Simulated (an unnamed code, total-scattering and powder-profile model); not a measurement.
# Reading a pair distribution function

The sample is crystalline BaNiI6. G(r) = 4πr[ρ(r) − ρ₀] is calculated in real space: each pair gives a Gaussian of variance (Ui + Uj)(1 − δ₂/r² + Qbroad²r²) and weight bi bj/⟨b⟩², damped by exp(−(Qdamp r)²/2) and cut at Qmax. Settings: X-ray weights (bi = Z), Uiso Ba 0.0059, I 0.007, Ni 0.0075 Å², Qmax 27 Å⁻¹, Qdamp 0.02 Å⁻¹, Qbroad 0.02 Å⁻¹, δ₂ 1 Å², r up to 10.0 Å.

```text
 0.90  -0.32   1.05  -0.38   1.20  -0.44   1.35  -0.48
 1.50  -0.55   1.65  -0.60   1.80  -0.65   1.95  -0.71
 2.10  -0.76   2.25  -0.80   2.40  -0.67   2.55   0.14
 2.70  -0.11   2.85  -0.92   3.00  -1.02   3.15  -0.61
 3.30   0.02   3.45   1.13   3.60   2.20   3.75   1.55
 3.90   1.27   4.05   1.45   4.20  -0.43   4.35   0.12
 4.50   0.86   4.65  -0.94   4.80  -1.68   4.95  -1.75
 5.10  -1.50   5.25  -1.19   5.40  -0.63   5.55  -0.00
 5.70  -0.43   5.85   0.47   6.00   2.93   6.15   2.55
 6.30  -0.68   6.45  -1.27   6.60   0.37   6.75   1.73
 6.90   0.39   7.05  -1.43   7.20  -1.97   7.35  -0.55
 7.50   0.79   7.65   0.71   7.80   1.84   7.95  -0.12
 8.10  -1.94   8.25  -0.74   8.40   0.73   8.55  -0.29
 8.70  -0.90   8.85  -0.98   9.00  -0.51   9.15   1.90
 9.30   4.08   9.45   1.57   9.60  -1.31   9.75  -2.03
 9.90  -1.38
```
(pairs of r in Å and G in Å⁻²)

Q: Which pairs make the first peaks, at what distances and how many?

| maximum (Å) | G (Å⁻²) | heaviest pairs near it |
| --- | --- | --- |
| 2.60 | 0.3 | I–Ni 2.608 Å, 1 per I on average |
| 3.62 | 2.2 | Ba–I 3.502 Å, 6 per Ba on average; I–I 3.638 to 3.739 Å, 4 per I on average |
| 3.99 | 1.7 | Ba–I 4.004 Å, 6 per Ba on average; I–I 4.005 Å, 2 per I on average |

Weights bi bj/⟨b⟩² an atom pair: Ba–Ba 1.24, Ba–I 1.18, Ba–Ni 0.62, I–I 1.11, I–Ni 0.59, Ni–Ni 0.31.

Further pairs under 3.3 Å, not among the heaviest above: I–I 3.270 Å, 1 per I.

Some elements scatter nearly alike (Ba and I), so their split among the neighbours comes from the model, not from G(r).

Below the shortest distance G follows −4πρ₀r with ρ₀ = 0.0288 Å⁻³, a slope of -0.362 Å⁻³. The cut at Qmax adds ripples of period 2π/Qmax = 0.23 Å.

The structure:

Space group R-3m (no. 166), a = 10.6723 Å, c = 8.4436 Å.

```
site  atom       x       y       z
  3b    Ba       0       0     1/2
 18h     I  0.2166  0.4331  0.4932
  3a    Ni       0       0       0
```

The structure is made up (other elements in a known structure type) and was relaxed with DFT (PBEsol) in that symmetry; it need not be stable.

Run time: 2 min on 4 threads of Intel Xeon Platinum 8488C (Sapphire Rapids), shared host (unnamed code, cell relaxation, PBEsol, spin-polarised, BaNiI6, 8 atoms, k-mesh 4×4×4, cutoff 420 eV).

[Logs are printed without paths, hosts, clocks, repeated set-up lines and the standing remarks that a program may print on its own settings, such as how far it seeks lower states.]

[A formula made up here can match a known compound.]
